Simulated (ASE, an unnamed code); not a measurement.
**Localised basis functions on antifluorite-type Na2S, size series (96 atoms)**

Aim: test how closely localised support functions follow the reference on antifluorite-type Na2S, size series (96 atoms), and at what cost. A setting counts as converged where the r.m.s. difference of forces stays under 1 % of the r.m.s. force.

Main program and level: unnamed code; Kohn-Sham DFT, PBE, PAW (set soft_2), plane waves.

## 1. Set-up

The cell holds 96 atoms: 32 S and 64 Na. Its edges and angles: a = 13.080 Å, b = 13.080 Å, c = 13.080 Å, α = 90.0°, β = 90.0°, γ = 90.0°. It derives from Na2S (fluorite-type), repeated 2×2×2. Antifluorite-type Na2S (a = 6.54 Å), 2 x 2 x 2 conventional cells; every coordinate displaced by a Gaussian of 0.03 Å.

Limits known from the start: Sampling is at Γ alone, for a cell whose shortest periodic width is 13 Å.

## 2. Plane-wave single point

The first run fixes the reference, at a cutoff of 420 eV.

input.yaml reads:

```yaml
crystal:
  lattice:
    - [13.08, 0.0, 0.0]
    - [0.0, 13.08, 0.0]
    - [0.0, 0.0, 13.08]
  atoms:
    - { symbol: S, position: [0.00351, 0.00317, 0.99784] }
    - { symbol: Na, position: [0.12425, 0.12701, 0.12411] }
    - { symbol: Na, position: [0.37367, 0.3742, 0.37358] }
    - { symbol: S, position: [0.00116, 0.25339, 0.25009] }
    - { symbol: Na, position: [0.12636, 0.37021, 0.37661] }
    - { symbol: Na, position: [0.3769, 0.12525, 0.12534] }
    - { symbol: S, position: [0.25504, 0.99919, 0.25112] }
    - { symbol: Na, position: [0.3777, 0.12219, 0.37361] }
    - { symbol: Na, position: [0.12238, 0.37448, 0.12413] }
    - { symbol: S, position: [0.25219, 0.254, 0.00039] }
    - { symbol: Na, position: [0.37557, 0.37577, 0.1272] }
    - { symbol: Na, position: [0.12228, 0.12811, 0.37679] }
    - { symbol: S, position: [0.99884, 0.00173, 0.49681] }
    - { symbol: Na, position: [0.12418, 0.12691, 0.62381] }
    - { symbol: Na, position: [0.37613, 0.3764, 0.87256] }
    - { symbol: S, position: [0.99932, 0.25362, 0.74715] }
    - { symbol: Na, position: [0.12475, 0.37659, 0.87379] }
    - { symbol: Na, position: [0.37628, 0.12955, 0.62564] }
    - { symbol: S, position: [0.25024, 0.99854, 0.7496] }
    - { symbol: Na, position: [0.37606, 0.12019, 0.87434] }
    - { symbol: Na, position: [0.12438, 0.37326, 0.61941] }
    - { symbol: S, position: [0.25272, 0.25262, 0.49917] }
    - { symbol: Na, position: [0.37557, 0.37558, 0.62681] }
    - { symbol: Na, position: [0.12508, 0.12589, 0.87522] }
    - { symbol: S, position: [0.99813, 0.49801, 0.00021] }
    - { symbol: Na, position: [0.12137, 0.62591, 0.12649] }
    - { symbol: Na, position: [0.3756, 0.87467, 0.37346] }
    - { symbol: S, position: [0.99645, 0.75293, 0.25182] }
    - { symbol: Na, position: [0.1221, 0.8698, 0.3769] }
    - { symbol: Na, position: [0.37591, 0.62786, 0.12406] }
    - { symbol: S, position: [0.25034, 0.49893, 0.24753] }
    - { symbol: Na, position: [0.3725, 0.62375, 0.37681] }
    - { symbol: Na, position: [0.12329, 0.87443, 0.12221] }
    - { symbol: S, position: [0.25335, 0.7511, 0.00094] }
    - { symbol: Na, position: [0.37615, 0.8768, 0.12335] }
    - { symbol: Na, position: [0.12571, 0.62502, 0.37351] }
    - { symbol: S, position: [0.0025, 0.50012, 0.49944] }
    - { symbol: Na, position: [0.1226, 0.63175, 0.63108] }
    - { symbol: Na, position: [0.37488, 0.87718, 0.87451] }
    - { symbol: S, position: [0.00298, 0.75223, 0.753] }
    - { symbol: Na, position: [0.12434, 0.87355, 0.87331] }
    - { symbol: Na, position: [0.37259, 0.62203, 0.62663] }
    - { symbol: S, position: [0.25387, 0.49738, 0.74863] }
    - { symbol: Na, position: [0.37507, 0.6258, 0.87866] }
    - { symbol: Na, position: [0.12762, 0.87395, 0.62616] }
    - { symbol: S, position: [0.24764, 0.74989, 0.496] }
    - { symbol: Na, position: [0.37326, 0.87594, 0.6273] }
    - { symbol: Na, position: [0.12793, 0.62788, 0.87242] }
    - { symbol: S, position: [0.49748, 0.9959, 0.00317] }
    - { symbol: Na, position: [0.62395, 0.12494, 0.12805] }
    - { symbol: Na, position: [0.87402, 0.37515, 0.38028] }
    - { symbol: S, position: [0.50245, 0.24901, 0.25047] }
    - { symbol: Na, position: [0.62476, 0.3755, 0.37524] }
    - { symbol: Na, position: [0.87654, 0.12596, 0.1279] }
    - { symbol: S, position: [0.74839, 0.99997, 0.2543] }
    - { symbol: Na, position: [0.8764, 0.12543, 0.37818] }
    - { symbol: Na, position: [0.62692, 0.37351, 0.12354] }
    - { symbol: S, position: [0.75033, 0.24887, 0.00105] }
    - { symbol: Na, position: [0.87284, 0.37012, 0.12481] }
    - { symbol: Na, position: [0.62524, 0.12915, 0.37491] }
    - { symbol: S, position: [0.50246, 0.00132, 0.49906] }
    - { symbol: Na, position: [0.62637, 0.1247, 0.62609] }
    - { symbol: Na, position: [0.87161, 0.37721, 0.87363] }
    - { symbol: S, position: [0.49646, 0.25377, 0.75209] }
    - { symbol: Na, position: [0.62725, 0.37682, 0.87293] }
    - { symbol: Na, position: [0.87195, 0.12685, 0.62076] }
    - { symbol: S, position: [0.7515, 0.00148, 0.75445] }
    - { symbol: Na, position: [0.87684, 0.12743, 0.87775] }
    - { symbol: Na, position: [0.62525, 0.37442, 0.62853] }
    - { symbol: S, position: [0.75386, 0.25516, 0.49988] }
    - { symbol: Na, position: [0.8774, 0.37346, 0.62757] }
    - { symbol: Na, position: [0.6262, 0.13021, 0.87389] }
    - { symbol: S, position: [0.49904, 0.50411, 0.99889] }
    - { symbol: Na, position: [0.62522, 0.62465, 0.12386] }
    - { symbol: Na, position: [0.876, 0.87784, 0.37212] }
    - { symbol: S, position: [0.49979, 0.75233, 0.25104] }
    - { symbol: Na, position: [0.62404, 0.87566, 0.37936] }
    - { symbol: Na, position: [0.87562, 0.626, 0.12332] }
    [... 12 atom lines left out ...]
    - { symbol: S, position: [0.74745, 0.50103, 0.74939] }
    - { symbol: Na, position: [0.87625, 0.62975, 0.87487] }
    - { symbol: Na, position: [0.62452, 0.8754, 0.62135] }
    - { symbol: S, position: [0.75264, 0.74875, 0.49933] }
    - { symbol: Na, position: [0.87593, 0.87769, 0.6229] }
    - { symbol: Na, position: [0.62273, 0.62198, 0.8768] }
kpoints:
  mp_grid: { grid: [1, 1, 1] }
hamiltonian:
  xc: pbe
scf:
  occupations: { method: fixed }
output:
  forces: true
  stress: true
  populations: intrinsic
  dos:
    method: { smearing: { sigma: 0.15 } }
    de: 0.1
    projected: { site_lists: { Na: [Na], S: [S] } }
  eigenvalues: true
  write_density: true
  write_potential: true
  volumetric_format: npy
```

Run with:

```console
$ dft run input.yaml --threads 4 --pin off --max-ram 8192MiB --backend cpu --events-out ev --progress --plain --runs-dir out
```

Numbers of over 12 decimals in the logs are rounded to 6 here.

Output:

```text
Engine: dft, x86_64-unknown-linux-gnu
Pseudopotentials: kind: paw
Pseudopotential: S, paw, valence charge 6, recommended cutoff 420 eV (normal), S.paw
Pseudopotential: Na, paw, valence charge 9, recommended cutoff 420 eV (normal), Na.paw
Functional definition: PBE
  parameter kappa = 0.804
  parameter beta = 0.066725
  exchange = pbe_x(kappa = kappa, mu = beta*pi^2/3)
  correlation = pbe_c(beta = beta)
Crystal: 96 atoms, lattice volume = 2237.810 Å³
Basis set: ecut = 420 eV, 43723 PW (Γ), exchange–correlation on 180×180×180 points (8 copies of the dense FFT grid, shifted against one another)
Bands: 480, of which v1, the nominal top of the filled ones, is band 384 counted from 1 (383 counted from 0)
Symmetry: 1 space group operations
Space group: P1 (ITA 1), of the structure as read, at distance tolerance 1.3e-4 Å
k-points: 1
Non-local potential: S, projectors of the file, l = 0: 2, l = 1: 2, l = 2: 2
Non-local potential: Na, projectors of the file, l = 0: 3, l = 1: 2, l = 2: 1
PAW form: soft (Blöchl's): semilocal exchange-correlation on the pseudo side does not see the compensation charge
PAW one-centre angular grid: S, 110 points (default); XC on 64 Gauss nodes
PAW one-centre angular grid: Na, 110 points (default); XC on 64 Gauss nodes
Initial density: superposition of atomic densities (neutral atoms: chi_scale 0, normalization atom), corrected by the library's trained network
Initial wavefunctions: pseudopotential atomic-orbital guess
Functional: x = pbe(κ = 0.804, μ = 0.219515), c = pbe(β = 0.066725)
SCF iter   1: F=—  HF=-124100.024164 eV  |F-HF|=—  |Δ(HF+E_count)|=         —  Δρ=6.98e-4  dr2=2.52e-2  ethr=1.77e-3  ⟨swp⟩=4.0  Hψ=1404  notcnv=0  defer=92
preconditioner: auto → Resta (q_TF=auto, 2.283 Å⁻¹)  ε∞=2.9  [insulator: Δε(μ)=2.436 eV  Ē_g=9.063 eV  n_scr=460 (ndim 8)  ℏωp=12.6 eV  f_vac=0.118  ε∞_Penn≈2.9]
SCF iter   2: F=—  HF=-124099.977518 eV  |F-HF|=—  |Δ(HF+E_count)|=   4.66e-2  Δρ=2.55e-4  dr2=2.76e-3  ethr=3.28e-6  ⟨swp⟩=2.0  Hψ=938  notcnv=0  defer=94
SCF iter   3: F=—  HF=-124099.977390 eV  |F-HF|=—  |Δ(HF+E_count)|=   1.28e-4  Δρ=1.01e-4  dr2=3.82e-4  ethr=3.60e-7  ⟨swp⟩=3.0  Hψ=774  notcnv=0  defer=94
SCF iter   4: F=—  HF=-124099.977572 eV  |F-HF|=—  |Δ(HF+E_count)|=   1.82e-4  Δρ=4.52e-5  dr2=9.38e-5  ethr=4.98e-8  ⟨swp⟩=2.0  Hψ=484  notcnv=0  defer=92
SCF iter   5: F=—  HF=-124099.978497 eV  |F-HF|=—  |Δ(HF+E_count)|=   9.25e-4  Δρ=9.98e-6  dr2=3.55e-6  ethr=1.22e-8  ⟨swp⟩=2.0  Hψ=516  notcnv=0  defer=92
SCF iter   6: F=—  HF=-124099.978507 eV  |F-HF|=—  |Δ(HF+E_count)|=   1.02e-5  Δρ=2.75e-6  dr2=2.74e-7  ethr=4.63e-10  ⟨swp⟩=2.0  Hψ=516  notcnv=0  defer=92
SCF iter   7: F=-124099.978508 eV  HF=-124099.978508 eV  |F-HF|=6.18e-8  |Δ(HF+E_count)|=   5.22e-7  Δρ=1.03e-6  dr2=3.99e-8  ethr=1.30e-11  ⟨swp⟩=21.0  Hψ=4087  notcnv=0
SCF 1 converged in 7 iterations: F = -124099.978508 eV  dr2 = 3.99e-8
  greatest PAW one-centre occupation: 0.999 electrons in one spin orbital (limit 2), on the Na atom at site 34 (counted from 0), in its partial waves of l = 0
SCF converged after 7 iterations
Free energy (F): -124099.978508 eV
Harris-Foulkes:  -124099.978508 eV  (|F-HF|=6.18e-8)
Internal energy: -124099.978508 eV  (E = F + TS)
E sigma→0 (E₀):  -124099.978508 eV
Fermi energy:    2.072066 eV
--- Per-component energies (eV) ---
  E_band       = -14167.675443
  E_kinetic    = 11189.149246
  E_local      = -90313.542185  (includes V_loc(G=0)·N_el)
  E_nonlocal   = 8278.560995
  E_hartree    = 32719.982012
  E_xc         = -5647.723047
  E_vxc        = -6062.566918  (∫ρ·V_xc dr)
  E_paw        = -36048.872791  (= ΣΔE_a)
  E_vpaw       = -2699.244214  (= ΣTr[D̂ρ^β])
  E_aug_tail   = -0.001769  (compensation charges beyond the density's cutoff)
  E_ewald      = -44277.530969
  E_smearing   = -0.000000  (= −TS)
  E_closure    = 0.000000  (closes the sum)
  Σ components = -124099.978508   (vs F -124099.978508, Δ=0.00e0)
--- Forces (eV/Å), atoms counted from 1 ---
  atom   1  S     -0.14134060    -0.12379628     0.12908011
  atom   2  Na     0.15044773    -0.02277933     0.07190932
  atom   3  Na     0.07814246     0.04762988     0.03258046
  atom   4  S     -0.09588763    -0.20539783     0.05109135
  atom   5  Na    -0.01653078     0.22541976    -0.10687354
  atom   6  Na    -0.08251611     0.02288200    -0.01008182
  atom   7  S     -0.33702304     0.07141232    -0.05780119
  atom   8  Na    -0.06259001     0.06048997     0.03767660
  atom   9  Na     0.09552245     0.07061858     0.00150453
  atom  10  S     -0.06106960    -0.20272235    -0.05777250
  atom  11  Na     0.01295288     0.02528782    -0.09633362
  atom  12  Na     0.17240513    -0.13348524    -0.11012759
  atom  13  S      0.09570219    -0.04923603     0.20890503
  atom  14  Na     0.02469760    -0.04894947     0.02481402
[...]
atom  95  Na    -0.02529579    -0.03120783     0.06983157
  atom  96  Na     0.05255063     0.13976440    -0.12249178
  max |Σ_I F_I| component: 1.54e-5 eV/Å
--- Stress (GPa, compression-positive) ---
        0.435619      -0.033663       0.014318
       -0.033663       0.436917      -0.008503
        0.014318      -0.008503       0.440674
  P = ⅓ Tr σ = 0.4377 GPa (4.377 kbar)
--- Band table (eV) ---
  k-point 0: bands = ["-48.4434", "-48.4073", "-48.3979", "-48.3969", [... 464 levels ...], "9.2600", "9.2713", "9.2765", "9.2804", "9.2854", "9.2982", "9.3071", "9.3116", "9.3228", "9.3291", "9.3369", "9.3436"]
--- intrinsic populations: 96 sites ---
  site symbol       q [e]
     0      S      7.2612
     1     Na      8.3714
     2     Na      8.3689
[...]
95     Na      8.3692
  spilling = -0.000000 (of n_electrons = 768.000000)
```

Wall time 19 s (4 threads of Intel Xeon 6975P-C (Granite Rapids), shared host); peak memory 3 GiB; 58 s of CPU time.

Numbers from this run:

```
free energy                                      : -124099.9785 eV
free energy per atom                             : -1292.7081 eV/atom
SCF cycles                                       : 7
pressure                                         : 0.4377 GPa
r.m.s. force component                           : 0.1096 eV/Å
longest force                                    : 0.4121 eV/Å
Fermi energy                                     : 2.072 eV
gap (highest filled to lowest empty level) : 2.451 eV
```

The r.m.s. force component of 0.11 eV/Å and the pressure of 0.44 GPa set the scale for the differences below.

## 3. Support functions low

With localised support functions most steps grow linearly with size, though the diagonalisation grows faster unless the density matrix is cut; this run measures error and cost at this size.

This step: Kohn-Sham DFT, PBE, PAW (set soft_2), localised support functions (low) (unnamed code).

input.yaml, the sections that differ from step 2:

```yaml
scf:
  occupations: { method: fixed }
  eigensolver: { kind: { support_functions: { accuracy: low } } }
  max_iter: 150
output:
  forces: true
  eigenvalues: true
# crystal, kpoints, hamiltonian: as in step 2
```

Output:

```text
Warning: scf.eigensolver.kind.support_functions: disabling space-group detection — the functions' gradient is summed over unrotated k-points, so no spatial operation reduces the k-mesh or symmetrises the density; time reversal is kept, so that k and −k are solved as one point where they differ and the mesh holds both, and exact exchange and, on two spinor components, a DFT+U term hold to it where the run has them: [...]
settings of this run that can trade accuracy for cost: scf.eigensolver.kind.support_functions; scf.eigensolver.kind.support_functions.accuracy: low [...]
[...]
Crystal: 96 atoms, lattice volume = 2237.810 Å³
Basis set: ecut = 420 eV, 43723 PW (Γ), exchange–correlation on 180×180×180 points (8 copies of the dense FFT grid, shifted against one another)
Bands: 461, of which v1, the nominal top of the filled ones, is band 384 counted from 1 (383 counted from 0)
Symmetry: 1 space group operations
k-points: 1
[...]
SCF iter   1: F=—  HF=-124100.320776 eV  |F-HF|=—  |Δ(HF+E_count)|=         —  Δρ=3.70e-2  dr2=2.38e1  ethr=1.00e-1
[...]
SCF iter   9: F=—  HF=-124100.038242 eV  |F-HF|=—  |Δ(HF+E_count)|=   9.87e-4  Δρ=4.21e-5  dr2=1.67e-5  ethr=6.56e-9  κ⁻¹=5.7e-7(r=7)
SCF iter  10: F=-124100.038864 eV  HF=-124100.038865 eV  |F-HF|=3.49e-7  |Δ(HF+E_count)|=   6.23e-4  Δρ=6.30e-6  dr2=8.62e-7  ethr=2.18e-9
SCF 1 converged in 10 iterations: F = -124100.045516 eV  dr2 = 8.62e-7
[...]
SCF converged after 10 iterations
Stability not checked: this state was not tested for a lower state beside it, because the mixer in use, unlike msr1, does not test its closes by its own steps (another_mixer; see scf.mixing.algorithm and scf.lower_state_search)
Free energy (F): -124100.045516 eV
[...]
Internal energy: -124100.045516 eV  (E = F + TS)
E sigma→0 (E₀):  -124100.045516 eV
Fermi energy:    2.071906 eV
[...]
Σ components = -124100.045516   (vs F -124100.045516, Δ=0.00e0)
--- Forces (eV/Å), atoms counted from 1 ---
  atom   1  S     -0.14127731    -0.12369523     0.12905491
  atom   2  Na     0.15033426    -0.02226222     0.07178201
  atom   3  Na     0.07783735     0.04726017     0.03222540
  atom   4  S     -0.09591233    -0.20522960     0.05118440
[...]
atom  96  Na     0.05205643     0.13911981    -0.12206145
  max |Σ_I F_I| component: 8.20e-3 eV/Å
--- Band table (eV) ---
[...]
```

It took 70 s on 4 threads; peak memory 4.1 GiB; 3.5 min of CPU time.

The program notes that the band table was not solved further than the SCF left it and it switched symmetry off.

Keys that differ from the reference: support_functions.accuracy = "low" and scf.max_iter = 150.

Forces differ from the reference by 0.40 meV/Å r.m.s., 0.37 % of their size, within a tolerance of 1 %; the energy by -0.70 meV/atom. It took 70 s and 10 cycles; the reference's time can't be set against it, since the two runs asked for unlike analyses.

## 4. Support functions medium

The cell is solved in localised support functions.

This step: Kohn-Sham DFT, PBE, PAW (set soft_2), localised support functions (medium) (unnamed code).

input.yaml, the sections that differ from step 3:

```yaml
scf:
  occupations: { method: fixed }
  eigensolver: { kind: { support_functions: { accuracy: medium } } }
  max_iter: 150
# crystal, kpoints, hamiltonian, output: as in step 3
```

Output:

```text
[...]
Crystal: 96 atoms, lattice volume = 2237.810 Å³
Basis set: ecut = 420 eV, 43723 PW (Γ), exchange–correlation on 180×180×180 points (8 copies of the dense FFT grid, shifted against one another)
Bands: 461, of which v1, the nominal top of the filled ones, is band 384 counted from 1 (383 counted from 0)
Symmetry: 1 space group operations
k-points: 1
[...]
SCF iter   1: F=—  HF=-124100.320776 eV  |F-HF|=—  |Δ(HF+E_count)|=         —  Δρ=3.70e-2  dr2=2.38e1  ethr=1.00e-1
[...]
SCF iter   9: F=—  HF=-124100.038242 eV  |F-HF|=—  |Δ(HF+E_count)|=   9.87e-4  Δρ=4.21e-5  dr2=1.67e-5  ethr=6.56e-9  κ⁻¹=5.7e-7(r=7)
SCF iter  10: F=-124100.038864 eV  HF=-124100.038865 eV  |F-HF|=3.49e-7  |Δ(HF+E_count)|=   6.23e-4  Δρ=6.30e-6  dr2=8.62e-7  ethr=2.18e-9
SCF 1 converged in 10 iterations: F = -124100.045516 eV  dr2 = 8.62e-7
[...]
SCF converged after 10 iterations
[...]
Free energy (F): -124100.045516 eV
[...]
Internal energy: -124100.045516 eV  (E = F + TS)
E sigma→0 (E₀):  -124100.045516 eV
Fermi energy:    2.071906 eV
[...]
Σ components = -124100.045516   (vs F -124100.045516, Δ=0.00e0)
--- Forces (eV/Å), atoms counted from 1 ---
  atom   1  S     -0.14127731    -0.12369523     0.12905491
  atom   2  Na     0.15033426    -0.02226222     0.07178201
  atom   3  Na     0.07783735     0.04726017     0.03222540
  atom   4  S     -0.09591233    -0.20522960     0.05118440
[...]
atom  96  Na     0.05205643     0.13911981    -0.12206145
  max |Σ_I F_I| component: 8.20e-3 eV/Å
--- Band table (eV) ---
[...]
```

Wall time 69 s (4 threads); peak memory 4.1 GiB; 3.4 min of CPU time.

Keys that differ from the reference: support_functions.accuracy = "medium" and scf.max_iter = 150.

Forces differ from the reference by 0.40 meV/Å r.m.s., 0.37 % of their size, within a tolerance of 1 %; the energy by -0.70 meV/atom. It took 69 s and 10 cycles; the reference's time can't be set against it, since the two runs asked for unlike analyses.

## 5. Support functions medium, radius 3.41 Å

The radius confines each support function; a larger one gives more freedom and more work per atom.

input.yaml, the sections that differ from step 4:

```yaml
scf:
  occupations: { method: fixed }
  eigensolver: { kind: { support_functions: { accuracy: medium, radius: 3.41 } } }
  max_iter: 150
# crystal, kpoints, hamiltonian, output: as in step 4
```

Output:

```text
Warning: scf.eigensolver.kind.support_functions: disabling space-group detection — the functions' gradient is summed over unrotated k-points, so no spatial operation reduces the k-mesh or symmetrises the density; time reversal is kept, so that k and −k are solved as one point where they differ and the mesh holds both, and exact exchange and, on two spinor components, a DFT+U term hold to it where the run has them: [...]
settings of this run that can trade accuracy for cost: scf.eigensolver.kind.support_functions [...]
Engine: dft, x86_64-unknown-linux-gnu
Pseudopotentials: kind: paw
Pseudopotential: S, paw, valence charge 6, recommended cutoff 420 eV (normal), S.paw
Pseudopotential: Na, paw, valence charge 9, recommended cutoff 420 eV (normal), Na.paw
[... 5 lines on functional and potentials left out ...]
Error: SCF: the radius of support functions is under 4.06 Å, the least for these sites at the functions' level (scf.eigensolver.kind.support_functions.accuracy). Use scf.eigensolver.kind: auto, or type scf.eigensolver.kind.support_functions.radius at least as long, [...]
```

Run time: 0.98 s. Hardware: 4 threads; peak memory 0.34 GiB.

The program refuses radii under 4.06 Å for these atoms at this level.

[end of part 1 of 2]

[Logs are printed without paths, hosts, clocks, repeated set-up lines and the standing remarks that a program may print on its own settings, such as how far it seeks lower states.]

[Hosts, paths, dates, database ids (printed as entryN), source tags and the programs' standing remarks are cut or masked in the printed files.]
